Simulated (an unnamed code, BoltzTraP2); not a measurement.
# LiTlBr2 (invented, alpha-NaFeO2 type): deformation potentials from strained cells

Aim: how do the band edges of LiTlBr2 (invented, alpha-NaFeO2 type) move and split under small strains? The cell was relaxed beforehand at this level; its volume lies 1.9 % under that of the starting entry.

Calculated with the unnamed code; DFT PBE, scalar-relativistic, plane waves, PAW.

**1. Set-up**

Symmetry: R-3m, No. 166, trigonal system. The conventional cell has a = 4.223 Å, b = 4.223 Å, c = 22.486 Å, α = 90.00°, β = 90.00°, γ = 120.00°. Nearest to Li lie 6 Br at 2.85 Å. Nearest to Tl lie 6 Br at 3.33 Å. Br has 3 Li at 2.85 Å and 3 Tl at 3.33 Å nearest. Farther neighbours and most contacts between anions are not listed.

Structure file:

```cif
data_structure
_symmetry_space_group_name_H-M 'P 1'
_symmetry_Int_Tables_number 1
_cell_length_a 7.8819
_cell_length_b 7.8819
_cell_length_c 7.8819
_cell_angle_alpha 31.077
_cell_angle_beta 31.077
_cell_angle_gamma 31.077
_cell_volume 115.75
loop_
_atom_site_label
_atom_site_type_symbol
_atom_site_fract_x
_atom_site_fract_y
_atom_site_fract_z
_atom_site_occupancy
Li1 Li 0.00000 0.00000 0.00000 1
Tl2 Tl 0.50000 0.50000 0.50000 1
Br3 Br 0.26729 0.26729 0.26729 1
Br4 Br 0.73271 0.73271 0.73271 1
```

**2. Tighter thresholds**

The runs that follow take small differences, which need a base closer to rest than an ordinary relaxation gives.

input.yaml reads:

```yaml
crystal:
  lattice:
    - [2.1114379316, 1.2190392582, 7.4953387416]
    - [-2.1114379316, 1.2190392582, 7.4953387416]
    - [0.0, -2.4380785163, 7.4953387416]
  atoms:
    - { symbol: Li, position: [1.0, 0.0, 0.0] }
    - { symbol: Tl, position: [0.5, 0.5, 0.5] }
    - { symbol: Br, position: [0.2672919706, 0.2672919706, 0.2672919706] }
    - { symbol: Br, position: [0.7327080294, 0.7327080294, 0.7327080294] }
kpoints:
  mp_grid: { grid: [9, 9, 9] }
hamiltonian:
  xc: pbe
scf:
  occupations: { method: fixed }
output:
  forces: true
  stress: true
  eigenvalues: true
relax:
  adjacent_minimum: "off"
  f_tol: 0.001
  max_steps: 60
  cell: { stress_tol: 0.01 }
```

The run is started by

```bash
$ dft run input.yaml --threads 2 --pin off --max-ram 5120MiB --backend cpu --events-out ev --progress --plain --runs-dir out
```

Numbers of over 12 decimals in the logs are rounded to 6 here.

The log of the run:

```text
[...]
cell:  # Å, volume = 115.8225 Å³
    - [2.111715, 1.219199, 7.497760]
    - [-2.111715, 1.219199, 7.497760]
    - [0, -2.438399, 7.497760]
  atoms:
    - { symbol: Li, position: [1.0, 5.551115123125783e-17, -5.551115123125783e-17] }
    - { symbol: Tl, position: [0.500000, 0.500000, 0.500000] }
    - { symbol: Br, position: [0.267283, 0.267283, 0.267283] }
    - { symbol: Br, position: [0.732717, 0.732717, 0.732717] }
[key lines of the parts left out:]
SCF converged after 6 iterations
Free energy (F): -17219.870418 eV
Fermi energy:    3.435736 eV
P = ⅓ Tr σ = 0.0037 GPa (0.037 kbar)
```

Elapsed: 14 s, on 2 threads of Arm Neoverse V2, shared host; peak memory 0.48 GiB.

Little changed from the start: no atom moved by 0.005 Å and no cell edge by 0.1 %.

Numbers from this step:

```yaml
free_energy: -17219.8704 eV
pressure: 0.003741 GPa
energy_per_atom: -4304.9676 eV
volume_per_atom: 28.96 Å³
vbm_k: 0.4444, 0.4444, 0.4444
cbm_k: 0, 0.4444, 0.4444
gap_on_the_ground_state_mesh: 2.303 eV
direct_gap_on_the_ground_state_mesh: 3.047 eV
```

**3. Effective masses**

Central differences along 13 directions give the curvature at each extremum. Two step lengths are used, which the caption names.

input.yaml reads:

```yaml
crystal:
  lattice:
    - [2.1117154398, 1.2191994777, 7.4977603835]
    - [-2.1117154398, 1.2191994777, 7.4977603835]
    - [0.0, -2.4383989553, 7.4977603836]
  atoms:
    - { symbol: Li, position: [1.0, 0.0, 0.0] }
    - { symbol: Tl, position: [0.5, 0.5, 0.5] }
    - { symbol: Br, position: [0.2672834108, 0.2672834108, 0.2672834108] }
    - { symbol: Br, position: [0.7327165892, 0.7327165892, 0.7327165892] }
kpoints:
  mp_grid: { grid: [9, 9, 9] }
hamiltonian:
  xc: pbe
scf:
  occupations: { method: gaussian, width: 0.01 }
  n_extra_bands: 10
output:
  eigenvalues: true
  eigenstates:
    kpoints:
      - [0.0, -0.5, -0.5]
      - [0.00268872, -0.50268872, -0.5]
      - [0.001552333, -0.498447667, -0.503104666]
      - [0.009546445, -0.490453555, -0.490453555]
      - [0.002998877, -0.500803547, -0.50219533]
      - [0.000803547, -0.502998877, -0.49780467]
      - [0.008651568, -0.495150856, -0.493249644]
      - [-0.004849144, -0.508651568, -0.506750356]
      [... 204 more points cut here ...]
checkpoint:
  read: start.run
  write: ck
  compress: false
  write_wavefunctions: false
  write_every: 100000
```

The log of the run:

```text
Warning: checkpoint.read: basis.xc_grid differs: saved 2, current 1 (points along each axis for each point of the dense box; where the key is left out runs that use forces, runs that use the stress, dielectric runs by a finite field, finite-displacement phonons, runs of phonons.displacement_patterns under a GGA or a meta-GGA, phonons by method: dfpt, dielectric runs by the response, runs on support functions, runs on [...]
[...]
--- Band table (eV; the first three rows and the last of 85) ---
  k-point 0: bands = [... 11 lower, 2.2085, 2.2085, 2.3385, 2.3385, 7.0657, 9.1912, 9.1912, 9.2160, ... 6 higher]
  k-point 1: bands = [... 11 lower, 2.1256, 2.2071, 2.3195, 2.6453, 7.3223, 8.3706, 9.1877, 9.7479, ... 6 higher]
  k-point 2: bands = [... 11 lower, 1.9588, 2.1479, 2.2378, 2.8586, 7.3889, 7.7039, 9.0848, 10.0211, ... 6 higher]
  k-point 84: bands = [... 11 lower, 2.0480, 2.1770, 2.4022, 3.3513, 6.8265, 8.7190, 9.2215, 9.3507, ... 6 higher]
[key lines of the parts left out:]
SCF converged after 3 iterations
Free energy (F): -17219.870528 eV
Fermi energy:    4.587439 eV
```

The job ended after 13 s (2 threads; peak memory 0.54 GiB).

This step gave:

- free energy: -17219.8705 eV
- gap: 2.211 eV
- direct gap on the ground-state mesh: 3.048 eV
- least direct gap at the extrema: 2.994 eV

Principal masses from central differences at 0.008 and 0.03 1/Å; none where several bands meet, where no mass tensor could be fitted or where the gap at the point is too small for a parabola. Band extrema:

```csv
band,point,k1,k2,k3,valleys in the zone,degeneracy,E - E_VBM (eV),direct gap there (eV),m1 (m_e),m2 (m_e),m3 (m_e),DOS mass of one valley (m_e),conductivity mass (m_e),non-parabolicity (1/eV)
conduction,F,0,-0.5,-0.5,3,1,2.211,3.407,0.293,0.508,0.692,0.469,0.439,-
conduction,T,-0.5,-0.5,-0.5,1,1,2.994,2.994,0.336,0.337,0.357,0.343,0.343,-
valence,T,-0.5,-0.5,-0.5,1,1,0,2.994,0.264,1.29,1.29,0.762,0.563,-
valence,Γ-S_0 0.56,0,0.1907,-0.1907,6,1,-0.4828,3.663,0.547,1.09,1.43,0.948,0.871,-
```

The refined gap is 2.211 eV, 92 meV under the value on the ground-state mesh, which misses an extremum. Spin–orbit coupling is left out, and with these heavy atoms it can move the edges and change the masses.

**4. Strained cell: uniform, +0.5 %**

Uniform scaling of the cell gives the volume potentials and the stiffness against it.

The cell differs from the one that the last finished run ended in (a 7.884 → 7.924 Å, b 7.884 → 7.924 Å, c 7.884 → 7.924 Å).

input.yaml reads:

```yaml
crystal:
  lattice:
    - [2.122274017, 1.225295475, 7.5352491855]
    - [-2.122274017, 1.225295475, 7.5352491855]
    - [0.0, -2.45059095, 7.5352491855]
  atoms:
    - { symbol: Li, position: [1.0, 0.0, 0.0] }
    - { symbol: Tl, position: [0.5, 0.5, 0.5] }
    - { symbol: Br, position: [0.2672834108, 0.2672834108, 0.2672834108] }
    - { symbol: Br, position: [0.7327165892, 0.7327165892, 0.7327165892] }
kpoints:
  mp_grid: { grid: [6, 6, 6] }
hamiltonian:
  xc: pbe
scf:
  occupations: { method: gaussian, width: 0.01 }
  n_extra_bands: 7
output:
  forces: true
  stress: true
  eigenvalues: true
  eigenstates:
    kpoints: [[0.0, 0.5, 0.5], [0.5, 0.0, 0.5], [0.5, 0.5, 0.0], [0.5, 0.5, 0.5]]
  write_potential: true
  volumetric_format: npy
relax:
  adjacent_minimum: "off"
  f_tol: 0.002
  max_steps: 30
```

The log of the run:

```text
[...]
--- Relaxed structure (3 steps of the walk, 3 accepted, 0 SCFs on fresh bases) ---
  F+E_penalty+E_count = -17219.86877560 eV   max|allowed force component| = 7.541e-6 eV/Å
  atoms:
    - { symbol: Li, position: [1.0, 0.0, 0.0] }
    - { symbol: Tl, position: [0.5, 0.5, 0.500000] }
    - { symbol: Br, position: [0.267107, 0.267107, 0.267107] }
    - { symbol: Br, position: [0.732893, 0.732893, 0.732893] }
[key lines of the parts left out:]
SCF converged after 4 iterations
Free energy (F): -17219.868776 eV
Fermi energy:    4.426010 eV
P = ⅓ Tr σ = -0.2861 GPa (-2.861 kbar)
```

It took 6.5 s on 2 threads; peak memory 0.41 GiB; 13 s of CPU time.

No atom moved by 0.005 Å in the relaxation.

From the run's Fermi level; bands 1 to 15 are filled. Levels at the listed points:

```csv
k1,k2,k3,band 13 (eV),band 14 (eV),band 15 (eV),band 16 (eV),band 17 (eV),band 18 (eV)
0,0.5,0.5,-2.871,-2.362,-2.28,1.127,3.601,3.769
0.5,0,0.5,-2.871,-2.362,-2.28,1.127,3.601,3.769
0.5,0.5,0,-2.871,-2.362,-2.28,1.127,3.601,3.769
0.5,0.5,0.5,-2.152,-2.152,-1.127,1.874,4.311,4.896
```

The pressure is -0.29 GPa.

**5. Strained cell: uniform, -0.5 %**

The same strain reversed: the difference of the two runs gives the linear term.

The cell differs from the one that the last finished run ended in (a 7.924 → 7.845 Å, b 7.924 → 7.845 Å, c 7.924 → 7.845 Å).

input.yaml, as its differences from that of step 4:

```diff
@@ -2,5 +2,5 @@
   lattice:
-    - [2.122274017, 1.225295475, 7.5352491855]
-    - [-2.122274017, 1.225295475, 7.5352491855]
-    - [0.0, -2.45059095, 7.5352491855]
+    - [2.1011568626, 1.2131034803, 7.4602715816]
+    - [-2.1011568626, 1.2131034803, 7.4602715816]
+    - [0.0, -2.4262069605, 7.4602715816]
   atoms:
```

The log of the run:

```text
[...]
Crystal: 4 atoms, lattice volume = 114.094 Å³
Basis set: ecut = 420 eV, 2197 PW (Γ), FFT grids on a1−a2, a2, −a2+a3, exchange–correlation on 60×108×60 points (8 copies of the dense FFT grid, shifted against one another)
Bands: 22, of which v1, the nominal top of the filled ones, is band 15 counted from 1 (14 counted from 0)
Symmetry: 12 space group operations
[...]
--- Relaxed structure (3 steps of the walk, 3 accepted, 0 SCFs on fresh bases) ---
  F+E_penalty+E_count = -17219.86861747 eV   max|allowed force component| = 1.481e-5 eV/Å
  atoms:
    - { symbol: Li, position: [1.0, 0.0, 5.551115123125783e-17] }
    - { symbol: Tl, position: [0.500000, 0.500000, 0.500000] }
    - { symbol: Br, position: [0.267476, 0.267476, 0.267476] }
    - { symbol: Br, position: [0.732524, 0.732524, 0.732524] }
[key lines of the parts left out:]
SCF converged after 4 iterations
Free energy (F): -17219.868617 eV
Fermi energy:    4.721342 eV
P = ⅓ Tr σ = 0.3168 GPa (3.168 kbar)
```

Run time: 6.4 s. Hardware: 2 threads; peak memory 0.4 GiB.

Hardly anything moved in the relaxation; the energy changed by under 0.2 meV an atom.

From the run's Fermi level; bands 1 to 15 are filled. Levels at the listed points:

```csv
k1,k2,k3,band 13 (eV),band 14 (eV),band 15 (eV),band 16 (eV),band 17 (eV),band 18 (eV)
0,0.5,0.5,-2.913,-2.401,-2.321,1.083,3.622,3.797
0.5,0,0.5,-2.913,-2.401,-2.321,1.083,3.622,3.797
0.5,0.5,0,-2.913,-2.401,-2.321,1.083,3.622,3.797
0.5,0.5,0.5,-2.189,-2.189,-1.083,1.904,4.288,4.983
```

The pressure is 0.32 GPa.

**6. Strained cell: along x, +0.5 %**

A stretch along x gives the potentials and stresses for that axis.

The cell differs from the one that the last finished run ended in (a 7.845 → 7.887 Å, b 7.845 → 7.887 Å, c 7.845 → 7.884 Å).

input.yaml, as its differences from that of step 5:

```diff
@@ -2,5 +2,5 @@
   lattice:
-    - [2.1011568626, 1.2131034803, 7.4602715816]
-    - [-2.1011568626, 1.2131034803, 7.4602715816]
-    - [0.0, -2.4262069605, 7.4602715816]
+    - [2.122274017, 1.2191994777, 7.4977603835]
+    - [-2.122274017, 1.2191994777, 7.4977603835]
+    - [0.0, -2.4383989553, 7.4977603836]
   atoms:
```

The log of the run:

```text
[...]
Crystal: 4 atoms, lattice volume = 116.402 Å³
Basis set: ecut = 420 eV, 2255 PW (Γ), FFT grids on a1−a2, a2, −a2+a3, exchange–correlation on 60×108×60 points (8 copies of the dense FFT grid, shifted against one another)
Bands: 22, of which v1, the nominal top of the filled ones, is band 15 counted from 1 (14 counted from 0)
Symmetry: 4 space group operations
[...]
--- Relaxed structure (3 steps of the walk, 3 accepted, 0 SCFs on fresh bases) ---
  F+E_penalty+E_count = -17219.87014103 eV   max|allowed force component| = 7.103e-4 eV/Å
  atoms:
    - { symbol: Li, position: [1.0, 0.0, 0.0] }
    - { symbol: Tl, position: [0.500000, 0.500000, 0.5] }
    - { symbol: Br, position: [0.266355, 0.266355, 0.269027] }
    - { symbol: Br, position: [0.733645, 0.733645, 0.730973] }
[key lines of the parts left out:]
SCF converged after 4 iterations
Free energy (F): -17219.870141 eV
Fermi energy:    4.526558 eV
P = ⅓ Tr σ = -0.0848 GPa (-0.848 kbar)
```

Wall time 13 s (2 threads); peak memory 0.46 GiB.

Step by step:

```csv
step,energy less that of the first step (eV),largest force component (eV/Å)
1,0.0000,0.0069
2,0.0000,0.0033
3,0.0000,0.0007
```

Forces are held to the 4 operations that the run works with; a distortion that breaks them can't arise in this run.

Final coordinates:

```xyz
4
Lattice="2.1223 1.2192 7.4978 -2.1223 1.2192 7.4978 0.0000 -2.4384 7.4978" Properties=species:S:1:pos:R:3 pbc="T T T"
Li    2.1223    1.2192    7.4978
Tl    0.0000    0.0000   11.2466
Br    0.0000   -0.0065    6.0112
Br    0.0000    0.0065   16.4821
```

From the run's Fermi level; bands 1 to 15 are filled. Levels at the listed points:

```csv
k1,k2,k3,band 13 (eV),band 14 (eV),band 15 (eV),band 16 (eV),band 17 (eV),band 18 (eV)
0,0.5,0.5,-2.881,-2.378,-2.295,1.123,3.614,3.79
0.5,0,0.5,-2.881,-2.378,-2.295,1.123,3.614,3.79
0.5,0.5,0,-2.891,-2.372,-2.307,1.111,3.596,3.742
0.5,0.5,0.5,-2.172,-2.172,-1.111,1.878,4.298,4.897
```

**7. Strained cell: along x, -0.5 %**

The opposite sign, so that central differences cancel the even orders.

The cell differs from the one that the last finished run ended in (γ 31.2 → 30.9°; other edges change by under 0.2 %).

input.yaml, as its differences from that of step 6:

```diff
@@ -2,4 +2,4 @@
   lattice:
-    - [2.122274017, 1.2191994777, 7.4977603835]
-    - [-2.122274017, 1.2191994777, 7.4977603835]
+    - [2.1011568626, 1.2191994777, 7.4977603835]
+    - [-2.1011568626, 1.2191994777, 7.4977603835]
     - [0.0, -2.4383989553, 7.4977603836]
```

The log of the run:

```text
[...]
Crystal: 4 atoms, lattice volume = 115.243 Å³
Basis set: ecut = 420 eV, 2231 PW (Γ), FFT grids on a1−a2, a2, −a2+a3, exchange–correlation on 60×108×60 points (8 copies of the dense FFT grid, shifted against one another)
Bands: 22, of which v1, the nominal top of the filled ones, is band 15 counted from 1 (14 counted from 0)
Symmetry: 4 space group operations
[...]
--- Relaxed structure (3 steps of the walk, 3 accepted, 0 SCFs on fresh bases) ---
  F+E_penalty+E_count = -17219.87010362 eV   max|allowed force component| = 5.091e-4 eV/Å
  atoms:
    - { symbol: Li, position: [1.0, 5.551115123125783e-17, 0.0] }
    - { symbol: Tl, position: [0.5, 0.5, 0.5] }
    - { symbol: Br, position: [0.268143, 0.268143, 0.265773] }
    - { symbol: Br, position: [0.731857, 0.731857, 0.734227] }
[key lines of the parts left out:]
SCF converged after 4 iterations
Free energy (F): -17219.870104 eV
Fermi energy:    4.611280 eV
P = ⅓ Tr σ = 0.0944 GPa (0.944 kbar)
```

Elapsed: 13 s, on 2 threads; peak memory 0.46 GiB.

The steps of the relaxation:

```csv
step,energy less that of the first step (eV),largest force component (eV/Å)
1,0.0000,0.0070
2,0.0000,0.0031
3,-0.0001,0.0005
```

The run keeps the 4 symmetry operations that it works with, so distortions that break them were not tested.

The relaxed structure:

```cif
data_structure
_symmetry_space_group_name_H-M 'P 1'
_symmetry_Int_Tables_number 1
_cell_length_a 7.8815
_cell_length_b 7.8815
_cell_length_c 7.8843
_cell_angle_alpha 31.037
_cell_angle_beta 31.037
_cell_angle_gamma 30.923
_cell_volume 115.24
loop_
_atom_site_label
_atom_site_type_symbol
_atom_site_fract_x
_atom_site_fract_y
_atom_site_fract_z
_atom_site_occupancy
Li1 Li 0.00000 0.00000 0.00000 1
Tl2 Tl 0.50000 0.50000 0.50000 1
Br3 Br 0.26814 0.26814 0.26577 1
Br4 Br 0.73186 0.73186 0.73423 1
```

From the run's Fermi level; bands 1 to 15 are filled. Levels at the listed points:

```csv
k1,k2,k3,band 13 (eV),band 14 (eV),band 15 (eV),band 16 (eV),band 17 (eV),band 18 (eV)
0,0.5,0.5,-2.897,-2.378,-2.3,1.093,3.616,3.783
0.5,0,0.5,-2.897,-2.378,-2.3,1.093,3.616,3.783
0.5,0.5,0,-2.888,-2.383,-2.286,1.104,3.634,3.832
0.5,0.5,0.5,-2.162,-2.16,-1.093,1.906,4.308,4.957
```

From the first step to the last the energy fell by 0.000 eV, and the largest move was 0.006 Å (Br3 and 1 other atom alike).

**8. Strained cell: along z, +0.5 %**

A stretch along z gives the potentials and stresses for that axis.

The cell differs from the one that the last finished run ended in (a 7.881 → 7.920 Å, b 7.881 → 7.920 Å, c 7.884 → 7.920 Å).

input.yaml, as its differences from that of step 7:

```diff
@@ -2,5 +2,5 @@
   lattice:
-    - [2.1011568626, 1.2191994777, 7.4977603835]
-    - [-2.1011568626, 1.2191994777, 7.4977603835]
-    - [0.0, -2.4383989553, 7.4977603836]
+    - [2.1117154398, 1.2191994777, 7.5352491855]
+    - [-2.1117154398, 1.2191994777, 7.5352491855]
+    - [0.0, -2.4383989553, 7.5352491855]
   atoms:
```

The log of the run:

```text
[...]
Crystal: 4 atoms, lattice volume = 116.402 Å³
Basis set: ecut = 420 eV, 2251 PW (Γ), FFT grids on a1−a2, a2, −a2+a3, exchange–correlation on 60×108×60 points (8 copies of the dense FFT grid, shifted against one another)
Bands: 22, of which v1, the nominal top of the filled ones, is band 15 counted from 1 (14 counted from 0)
Symmetry: 12 space group operations
[...]
--- Relaxed structure (3 steps of the walk, 3 accepted, 0 SCFs on fresh bases) ---
  F+E_penalty+E_count = -17219.86996326 eV   max|allowed force component| = 1.869e-6 eV/Å
  atoms:
    - { symbol: Li, position: [1.0, -5.551115123125783e-17, 0.0] }
    - { symbol: Tl, position: [0.500000, 0.500000, 0.5] }
    - { symbol: Br, position: [0.267218, 0.267218, 0.267218] }
    - { symbol: Br, position: [0.732782, 0.732782, 0.732782] }
[key lines of the parts left out:]
SCF converged after 3 iterations
Free energy (F): -17219.869963 eV
Fermi energy:    4.507170 eV
P = ⅓ Tr σ = -0.1165 GPa (-1.165 kbar)
```

It took 6.4 s on 2 threads; peak memory 0.4 GiB.

(Part 1 of 2 ends here.)

[Launcher and loader lines and one remark on files are left out of these logs.]

[Logs are printed without paths, hosts, clocks, repeated set-up lines and the standing remarks that a program may print on its own settings, such as how far it seeks lower states.]

[Hosts, paths, dates, database ids (printed as entryN), source tags and the programs' standing remarks are cut or masked in the printed files.]
